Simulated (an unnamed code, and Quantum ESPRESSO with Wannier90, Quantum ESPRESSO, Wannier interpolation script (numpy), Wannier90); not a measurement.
**Do two codes agree on the Hall response of 1T PtSSe monolayer?**

Aim: run one cell of 1T PtSSe monolayer through two programs and see how far the Hall conductivities agree.

Calculated with the unnamed code, and Quantum ESPRESSO with Wannier90; PBE, plane waves, spinors with spin–orbit coupling; Wannier interpolation.

**1. Starting point**

The cell holds 3 atoms: 1 Pt, 1 S and 1 Se. Its edges and angles: a = 3.409 Å, b = 3.409 Å, c = 15.860 Å, α = 90.0°, β = 90.0°, γ = 120.0°. own sheet built from covalent radii, 13 A of vacuum; start for a relaxation. Vacuum lies along c.

 

**2. Coarse relaxation**

The built sheet is only a guess, so atoms and in-plane cell are relaxed first, cheaply: no spin–orbit coupling and a coarse mesh. The height of the cell is held.

The input, input.yaml:

```yaml
crystal:
  lattice:
    - [3.40942, 0.0, 0.0]
    - [-1.70471, 2.952644, 0.0]
    - [0.0, 0.0, 15.86]
  atoms:
    - { symbol: Pt, position: [0.0, 0.0, 0.50526045] }
    - { symbol: S, position: [0.33333333, 0.66666667, 0.5875516] }
    - { symbol: Se, position: [0.66666667, 0.33333333, 0.40718794] }
kpoints:
  mp_grid: { grid: [6, 6, 1] }
scf:
  occupations: { method: fermi_dirac, width: 0.05 }
  max_iter: 100
hamiltonian:
  xc: pbe
relax:
  adjacent_minimum: "off"
  f_tol: 0.05
  max_steps: 40
  cell: { fix: [c, alpha, beta] }
```

Run with:

```console
$ dft run input.yaml --threads 4 --pin off --max-ram 10240MiB --backend cpu --events-out ev --progress --plain --runs-dir out
```

Numbers of over 12 decimals in the logs are rounded to 6 here.

Log:

```text
Engine: dft, aarch64-unknown-linux-gnu
Pseudopotentials: kind: paw
Pseudopotential: Pt, paw, valence charge 18, recommended cutoff 420 eV (normal), Pt.paw
Pseudopotential: S, paw, valence charge 6, recommended cutoff 420 eV (normal), S.paw
Pseudopotential: Se, paw, valence charge 16, recommended cutoff 420 eV (normal), Se.paw
Functional definition: PBE
  parameter kappa = 0.804
[...]
F+E_penalty+E_count = -18895.25541780 eV   max|allowed force component| = 3.759e-2 eV/Å   (the final SCF, on the basis selected at the relaxed cell)
  cell:  # Å, volume = 184.0459 Å³
    - [3.660548, 0, 0]
    - [-1.830274, 3.170128, 0]
    - [0, 0, 15.86]
  atoms:
    - { symbol: Pt, position: [0, 0, 0.502674] }
    - { symbol: S, position: [0.333333, 0.666667, 0.578853] }
    - { symbol: Se, position: [0.666667, 0.333333, 0.418473] }
[key lines of the parts left out:]
SCF converged after 9 iterations
Free energy (F): -18895.255418 eV
Fermi energy:    0.286749 eV
P = ⅓ Tr σ = -0.0321 GPa (-0.321 kbar)
```

It took 4.2 s on 4 threads of Arm Neoverse V2, shared host; peak memory 0.44 GiB.

The steps of the relaxation:

```
step  energy less that of the first step (eV)  largest force component (eV/Å)  pressure (GPa)  volume (Å³)
   1                                   0.0000                          0.6705            2.99       159.66
   2                                  -0.3207                          0.4625            0.72       175.65
   3                                  -0.3658                          0.1449            0.25       183.98
   4                                  -0.3671                          0.0370           -0.05       184.05
  5*                                  -0.3695                          0.0376           -0.03       184.05
```

Relaxation steps marked * repeat the geometry before them on a plane-wave basis chosen anew for their cell, so energy and pressure can jump there.

The run keeps the 6 symmetry operations that it works with, so distortions that break them were not tested.

```
cell as run  before  after  change
      a (Å)   3.409  3.661  +7.4 %
      b (Å)   3.409  3.661  +7.4 %
```

The atoms that moved most (Å, along periodic axes as changes of fractional coordinates times the final cell, across vacuum about the mean position):

| atom | dx | dy | dz | length |
| --- | --- | --- | --- | --- |
| Se3 | 0.000 | 0.000 | 0.179 | 0.179 |
| S2 | 0.000 | 0.000 | -0.138 | 0.138 |
| Pt1 | 0.000 | 0.000 | -0.041 | 0.041 |

Final coordinates:

```cif
data_structure
_symmetry_space_group_name_H-M 'P 1'
_symmetry_Int_Tables_number 1
_cell_length_a 3.6605
_cell_length_b 3.6605
_cell_length_c 15.8600
_cell_angle_alpha 90.000
_cell_angle_beta 90.000
_cell_angle_gamma 120.000
_cell_volume 184.05
loop_
_atom_site_label
_atom_site_type_symbol
_atom_site_fract_x
_atom_site_fract_y
_atom_site_fract_z
_atom_site_occupancy
Pt1 Pt 0.00000 0.00000 0.50267 1
S2 S 0.33333 0.66667 0.57885 1
Se3 Se 0.66667 0.33333 0.41847 1
```

**3. Relaxation**

A finer mesh and a tighter force limit finish the relaxation; a new start also renews the basis for the changed cell.

The input, input.yaml:

```yaml
crystal:
  lattice:
    - [3.66054844, 0.0, 0.0]
    - [-1.83027422, 3.1701279408, 0.0]
    - [0.0, 0.0, 15.86]
  atoms:
    - { symbol: Pt, position: [0.0, 0.0, 0.5026739915] }
    - { symbol: S, position: [0.3333333333, 0.6666666667, 0.5788529509] }
    - { symbol: Se, position: [0.6666666667, 0.3333333333, 0.4184730476] }
kpoints:
  mp_grid: { grid: [8, 8, 1] }
scf:
  occupations: { method: fermi_dirac, width: 0.05 }
  max_iter: 100
hamiltonian:
  xc: pbe
relax:
  adjacent_minimum: "off"
  f_tol: 0.01
  max_steps: 60
  cell: { fix: [c, alpha, beta] }
```

Log:

```text
[...]
Crystal: 3 atoms, lattice volume = 184.046 Å³
Basis set: ecut = 420 eV, 3593 PW (Γ), exchange–correlation on 50×50×216 points (8 copies of the dense FFT grid, shifted against one another)
Bands: 24, of which v1, the nominal top of the filled ones, is band 20 counted from 1 (19 counted from 0)
Symmetry: 6 space group operations
[...]
k-points: 10 of 64 (time reversal used)
[...]
-0.000000      -0.000000       0.014687
  P = ⅓ Tr σ = 0.0074 GPa (0.074 kbar)
--- Relaxed structure (2 steps of the walk, 2 accepted, 1 SCFs on fresh bases) ---
[...]
cell:  # Å, volume = 184.0604 Å³
    - [3.660693, 0.0, 0]
    - [-1.830346, 3.170253, 0]
    - [0, 0, 15.86]
  atoms:
    - { symbol: Pt, position: [0, 0, 0.502756] }
    - { symbol: S, position: [0.333333, 0.666667, 0.578683] }
    - { symbol: Se, position: [0.666667, 0.333333, 0.418561] }
[key lines of the parts left out:]
SCF converged after 7 iterations
Free energy (F): -18895.255568 eV
Fermi energy:    0.196568 eV
```

The job ended after 2.9 s (4 threads; peak memory 0.44 GiB).

Little changed from the start: no atom moved by 0.005 Å and no cell edge by 0.1 %.

**4. SCF on spinors, the unnamed code**

Without spin–orbit coupling the spin Hall conductivity of a non-magnetic crystal vanishes, so the run uses two-component states. It also sets the energy scale for the windows of the Wannier step. A path through the zone is solved too, as a test for the model.

The input, input.yaml:

```yaml
crystal:
  lattice:
    - [3.6606926245, 0.0, 0.0]
    - [-1.8303463123, 3.1702528083, 0.0]
    - [0.0, 0.0, 15.86]
  atoms:
    - { symbol: Pt, position: [0.0, 0.0, 0.5027556178] }
    - { symbol: S, position: [0.3333333333, 0.6666666667, 0.5786831895] }
    - { symbol: Se, position: [0.6666666667, 0.3333333333, 0.4185611828] }
kpoints:
  mp_grid: { grid: [7, 7, 1] }
  band_path:
    path:
      - [0.0, 0.0, 0.0]
      - [0.5, 0.0, 0.0]
      - [0.3333333333, 0.3333333333, 0.0]
      - [0.0, 0.0, 0.0]
    npoints: 15
scf:
  occupations: { method: fermi_dirac, width: 0.05 }
  n_extra_bands: 8
  max_iter: 120
hamiltonian:
  xc: pbe
magnetization:
  noncollinear: true
  spin_orbit: true
output:
  write_bands: true
  eigenvalues: true
checkpoint:
  write: ck
```

Log:

```text
[...]
non-collinear run that drives no moment, with spin-orbit: no starting moment large enough to seed its density (crystal.atoms[].spin), no starting occupations that ask for one, no magnetisation constraint and no magnetic field, so the semilocal B_xc is pinned to zero
Crystal: 3 atoms, lattice volume = 184.060 Å³
Basis set: ecut = 420 eV, 3593 PW (Γ)
[...]
k-point 0: bands = [... 36 lower, -0.8737, -0.8737, -0.5953, -0.5953, 2.3923, 2.3923, 2.5429, 2.5429, ... 4 higher]
  k-point 1: bands = [... 36 lower, -0.8445, -0.7145, -0.5210, -0.4793, 1.4304, 1.4422, 2.2024, 2.2117, ... 4 higher]
  k-point 2: bands = [... 36 lower, -1.2120, -1.0959, -0.8224, -0.7044, 1.0617, 1.1112, 2.0539, 2.0650, ... 4 higher]
  k-point 7: bands = [... 36 lower, -1.8117, -1.7488, -1.1522, -1.0501, 1.0613, 1.1476, 1.6667, 1.7612, ... 4 higher]
[key lines of the parts left out:]
SCF converged after 9 iterations
Magnetization: |M| = 0.0000 μB,  M = (+0.0000, +0.0000, +0.0000) μB
Free energy (F): -18930.053891 eV
Fermi energy:    0.305761 eV
```

It took 16 s on 4 threads; peak memory 0.97 GiB.

Read from the output:

```
Fermi energy                      : 0.3058 eV
gap, the smaller of mesh and path : 1.35 eV
```

The run, held to time reversal, converged; its Fermi energy lies at 0.31 eV on this program's zero.

**5. Topological invariants**

The run restarts from the converged density, follows the filled states over planes of the zone, and reads parities where the symmetry of the state allows it.

input.yaml, the sections that differ from step 4:

```yaml
kpoints:
  mp_grid: { grid: [7, 7, 1] }
checkpoint:
  read: ck
output:
  topological_invariants: true
# crystal, scf, hamiltonian, magnetization: as in step 4
```

Log:

```text
[...]
Crystal: 3 atoms, lattice volume = 184.060 Å³
Basis set: ecut = 420 eV, 3593 PW (Γ)
Bands: 48, of which v1, the nominal top of the filled ones, is band 40 counted from 1 (39 counted from 0)
Symmetry: 6 space group operations + 6 with time reversal
[...]
k-points: 8 of 49 (time reversal used)
[...]
--- Topological invariants of the lowest 40 bands, as many as the electrons (of this functional, at the state reached) ---
  two sampled axes: the sheet's index is ν = 0
  bands 40 and 41 are separated throughout the plane, as estimated from the states at the SCF's k-points
  smallest direct gap kept (no minimum is searched for): 1.4635 eV, known to 8.1e-4 eV, at k = (0.0052, 0.2143, 0.0000) in reciprocal vectors
  plane       ν
  k3 = 0      0
[key lines of the parts left out:]
Converged-ψ floor refinement (derivative, response, wavefunction or occupation consumer): ⟨swp⟩=7.2  Hψ=2579  notcnv=0
SCF converged after 3 iterations
Magnetization: |M| = 0.0000 μB,  M = (+0.0000, +0.0000, +0.0000) μB
Free energy (F): -18930.053891 eV
Fermi energy:    0.305798 eV
```

It took 17 s on 4 threads; peak memory 0.96 GiB; 63 s of CPU time.

Planes of the zone:

```
normal   place  result
    b3  centre   ν = 0
```

The Z₂ index is 0: no edge states are protected by time reversal.

**6. Wannier functions**

Hall sums need up to millions of k-points, far too many to solve directly. Wannier functions carry the Hamiltonian from a coarse mesh to any point. States in the frozen window are kept exactly on the mesh, and the wide outer window gives the s and p orbitals states to project on.

Trial orbitals: Pt 6s, Pt 5d, S 3s, S 3p, Se 4s and Se 4p (28 spinor functions). The windows are counted from 0.25 eV, midway between the highest filled and the lowest empty state of the run before: outer to 10.6 eV above it, frozen to 3.6 eV.

Edit input.yaml of step 5 so:

```diff
@@ -23,2 +23,12 @@
 output:
-  topological_invariants: true
+  wannier:
+    kmesh: [4, 4, 1]
+    projections:
+      - { species: Pt, l: s, shell: 6 }
+      - { species: Pt, l: d, shell: 5 }
+      - { species: S, l: s, shell: 3 }
+      - { species: S, l: p, shell: 3 }
+      - { species: Se, l: s, shell: 4 }
+      - { species: Se, l: p, shell: 4 }
+    seedname: w
+    disentanglement: { window: [-14.74, 10.83], frozen_window: [-14.74, 3.87] }
```

Log:

```text
[...]
Crystal: 3 atoms, lattice volume = 184.060 Å³
Basis set: ecut = 420 eV, 3593 PW (Γ)
Bands: 48, of which v1, the nominal top of the filled ones, is band 40 counted from 1 (39 counted from 0)
Symmetry: 6 space group operations + 6 with time reversal
[...]
k-points: 8 of 49 (time reversal used)
Projection manifold: j_resolved (fully-relativistic pseudo-atomic orbitals)
[...]
k-point 0: bands = [... 36 lower, -0.8737, -0.8737, -0.5953, -0.5953, 2.3923, 2.3923, 2.5429, 2.5429, ... 4 higher]
  k-point 1: bands = [... 36 lower, -0.8445, -0.7144, -0.5210, -0.4793, 1.4304, 1.4422, 2.2025, 2.2117, ... 4 higher]
  k-point 2: bands = [... 36 lower, -1.2119, -1.0959, -0.8224, -0.7044, 1.0617, 1.1113, 2.0540, 2.0651, ... 4 higher]
  k-point 7: bands = [... 36 lower, -1.8116, -1.7488, -1.1522, -1.0500, 1.0613, 1.1476, 1.6667, 1.7613, ... 4 higher]
[key lines of the parts left out:]
SCF converged after 3 iterations
Magnetization: |M| = 0.0000 μB,  M = (+0.0000, +0.0000, +0.0000) μB
Free energy (F): -18930.053891 eV
Fermi energy:    0.305798 eV
```

It took 12 s on 4 threads; peak memory 0.95 GiB.

The run warns that some states missed the solver's threshold; the test on the path below shows whether that reached the model.

The run wrote the overlaps, projections and energies for the next step.

**7. Berry-phase sums**

Now the model is summed over the zone. Several meshes show the convergence; the finer ones use the symmetry of the state to skip equivalent points.

A script picks the subspace from the projections, lowers the spread by a short descent, and takes spin and orbital operators from the orthonormalised projections. Pairs of states closer than 0.02 eV are damped in the spin and orbital sums (the key broadening serves the optics alone). Meshes are rounded to multiples of the Wannier mesh, and the results are averaged over the point group, which imposes its zeros and equalities. The tops of the windows are set anew from the energies on the Wannier mesh. The cell holds 15.9 Å along the normal, vacuum included. Logs give S/cm of that cell; tables and results give the sheet's conductance, and components with a current or field along the normal have no meaning.

The input, berry.in:

```
seed = w
model = projections
fermi_energy = 0.25515
temperature = 100
threads = 4
meshes = 52 52 1  112 112 1  164 164 1
reduce_mesh = true
outer_window = -14.74 10.45
frozen_window = -14.74 3.93
subspace_iterations = 15
spread_steps = 150
start = atomic
broadening = 0.2
plane = -0.5 -0.5 -0.0  1 0 0  0 1 0
plane_points = 61
bands_file = bands.tsv
path = 0 0 0  0.5 -0 0  0.33333333 0.33333333 0  0 0 0
check_window = 2.18
```

Run with:

```console
$ python berry.py berry.in
```

Log:

```text
Wannier interpolation of Berry-phase quantities

 bands 66, functions 28, k-points 16 (4 4 1), neighbours 8
 states in the outer window: 44 to 46; frozen: 26 to 26
 subspace: Omega_I = 31.6853 A^2 after 15 iterations; least singular value of the projections 4.07e-01; spread descent 150 steps; share on the trial orbitals 0.9873
 total spread 37.7983 A^2
   n      centre (A)                     spread (A^2)
   1    0.0000   -0.0001    8.0258     3.0538
   2    0.0000   -0.0001    8.0258     3.0538
   3    0.0000    0.0002    7.9750     1.0085
   4    0.0000    0.0002    7.9750     1.0085
   5    0.0000   -0.0007    7.9653     1.0042
   6    0.0000   -0.0007    7.9653     1.0042
[...]
sums are averaged over 12 operations of the point group (6 with time reversal)

 bands on the path within 2.18 eV of the Fermi level: miss against the run's own, r.m.s. 37.3 meV, largest 153 meV (783 levels)
 model ready after 2 s

 anomalous Hall conductivity at the Fermi level (S/cm)
   mesh            T = 0: yz          zx          xy    |  T: yz          zx          xy       seconds   points summed
   52   52    1          0.0         0.0         0.0  |         0.0         0.0         0.0       1.0      2704
  112  112    1          0.0         0.0         0.0  |         0.0         0.0         0.0       0.5      1280
  164  164    1          0.0         0.0         0.0  |         0.0         0.0         0.0       1.0      2576
 mesh 52 52 1: spin Hall z:xy x:yz y:zx     -14.9     -12.8     -13.6; orbital    -188.8    -114.0     -16.5; Nernst   0.000   0.000   0.000
 mesh 112 112 1: spin Hall z:xy x:yz y:zx     -15.1     -12.8     -13.7; orbital    -185.5    -113.8     -15.2; Nernst   0.000   0.000   0.000
 mesh 164 164 1: spin Hall z:xy x:yz y:zx     -15.1     -12.8     -13.7; orbital    -185.5    -113.8     -15.2; Nernst   0.000   0.000   0.000
 largest part removed by the averaging on the shifted mesh 52 52 1 (noise of model and mesh): ahc 0, shc 0, ohc 44

 at the Fermi level, T = 100 K: states below 22.000, density of states 0.000 /eV a cell
[...]
plasma energies xx yy zz (eV):    0.000    0.000    0.000
[...]
spin Hall conductivity ((hbar/e) S/cm); rows current, columns field
   x         0.1        0.0        0.0
             0.0       -0.1      -12.8
             0.0       13.7        0.0
   y         0.0       -0.1       12.8
            -0.1        0.0        0.0
           -13.7        0.0        0.0
   z         0.0      -15.1        0.0
            15.1        0.0        0.0
             0.0        0.0        0.0
 orbital (atom-centred) Hall conductivity ((hbar/e) S/cm); rows current, columns field
   x        50.1        0.0        0.0
             0.0      -50.1     -113.8
             0.0       15.2        0.0
   y         0.0      -50.1      113.8
           -50.1        0.0        0.0
           -15.2        0.0        0.0
   z         0.0     -185.5        0.0
           185.5        0.0        0.0
             0.0        0.0        0.0
[...]
curvature map on 61 x 61 points: largest |Omega| x y z (A^2)        0.7        0.6        1.3

 done after 6 s
```

Elapsed: 6.5 s, on 4 threads; peak memory 0.13 GiB.

The model follows the run's bands within 2.18 eV of the Fermi energy to 37 meV r.m.s. and 153 meV at worst, inside the 50 and 400 meV that were set as limits.

On the meshes from coarse to fine the spin Hall component z:xy at 100 K reads -0.061, -0.062 and -0.062 (hbar/e) e²/h. The value is small.

T = 100 K, mesh [164, 164, 1]. Table of spin Hall conductivity, z:xy by shift of the Fermi energy, zero at the neutral filling:

| shift of the Fermi energy (eV) | spin Hall conductivity, z:xy ((hbar/e) e²/h) |
| --- | --- |
| -1.50 | -0.601 |
| -1.40 | -0.787 |
| -1.30 | -0.773 |
| -1.20 | -0.354 |
| -1.10 | -0.149 |
| -1.00 | 0.023 |
| -0.90 | -0.061 |
| -0.80 | -0.145 |
| -0.65 | -0.224 |
| -0.55 | -0.062 |
| -0.45 | -0.062 |
| -0.35 | -0.062 |
| -0.25 | -0.062 |
| -0.15 | -0.062 |
| -0.05 | -0.062 |
| 0.00 | -0.062 |
| 0.05 | -0.062 |
| 0.15 | -0.062 |
| 0.25 | -0.062 |
| 0.35 | -0.062 |
| 0.45 | -0.062 |
| 0.55 | -0.062 |
| 0.65 | -0.062 |
| 0.80 | -0.007 |
| 0.90 | -0.073 |
| 1.00 | -0.249 |
| 1.10 | 0.419 |
| 1.20 | -0.094 |
| 1.30 | -0.807 |
| 1.40 | -1.50 |
| 1.50 | -1.51 |

**8. SCF on spinors, Quantum ESPRESSO**

The second program starts from the same cell.

The input, scf.in:

```
&control
  calculation = 'scf', prefix = 'w', outdir = './tmp', pseudo_dir = './pseudo'
/
&system
  ibrav = 0, nat = 3, ntyp = 3
  ecutwfc = 73
  occupations = 'smearing', smearing = 'fd', degauss = 0.003675
  nbnd = 49
  noncolin = .true., lspinorb = .true.
/
&electrons
  conv_thr = 1e-09, mixing_beta = 0.4, mixing_mode = 'plain', electron_maxstep = 100
/
CELL_PARAMETERS angstrom
 3.66069262 0.00000000 -0.00000000
 -1.83034631 3.17025281 0.00000000
 -0.00000000 0.00000000 15.86000000
ATOMIC_SPECIES
 Pt 1.0 Pt.upf
 S 1.0 S.upf
 Se 1.0 Se.upf
ATOMIC_POSITIONS crystal
 Pt 0.00000000 -0.00000000 0.50275562
 S 0.33333333 0.66666667 0.57868319
 Se 0.66666667 0.33333333 0.41856118
K_POINTS automatic
 7 7 1 0 0 0
```

Run with:

```console
$ OMP_NUM_THREADS=1 mpirun -n 4 pw.x -nk 4 -in scf.in > scf.out
```

Log:

```text
[excerpt: banner, timings and solver notes left out]
Program PWSCF v.7.5 starts
     bravais-lattice index     =            0
     lattice parameter (alat)  =       6.9177  a.u.
     unit-cell volume          =    1242.1011 (a.u.)^3
     number of atoms/cell      =            3
     number of atomic types    =            3
     number of electrons       =        40.00
     number of Kohn-Sham states=           49
[...]
Called by electrons:
     Called by c_bands:
     Called by *egterg:
     Called by h_psi:
     General routines
     Parallel routines
=------------------------------------------------------------------------------=
   JOB DONE.
=------------------------------------------------------------------------------=
=------------------------------------------------------------------------------=
   JOB DONE.
=------------------------------------------------------------------------------=
[key lines of the parts left out:]
!    total energy              =    -526.20763154 Ry
the Fermi energy is     0.3930 ev
convergence has been achieved in  11 iterations
```

This step gave:

```yaml
fermi_energy: 0.393 eV
```

The run, held to time reversal, converged; its Fermi energy lies at 0.39 eV on this program's zero.

(Part 1 of 2 ends here.)

[Logs and program files are shortened in this print: banners, set-up blocks, solver, clock and traceback lines can be left out without a mark of their own.]

[Logs are printed without paths, hosts, clocks, repeated set-up lines and the standing remarks that a program may print on its own settings, such as how far it seeks lower states.]

[Hosts, paths, dates, database ids (printed as entryN), source tags and the programs' standing remarks are cut or masked in the printed files.]

[Where a cell is said to come from a database of computed structures, the database is the Materials Project.]

[Lattice constants of own cells that a recipe calls measured were typed without a cited source.]
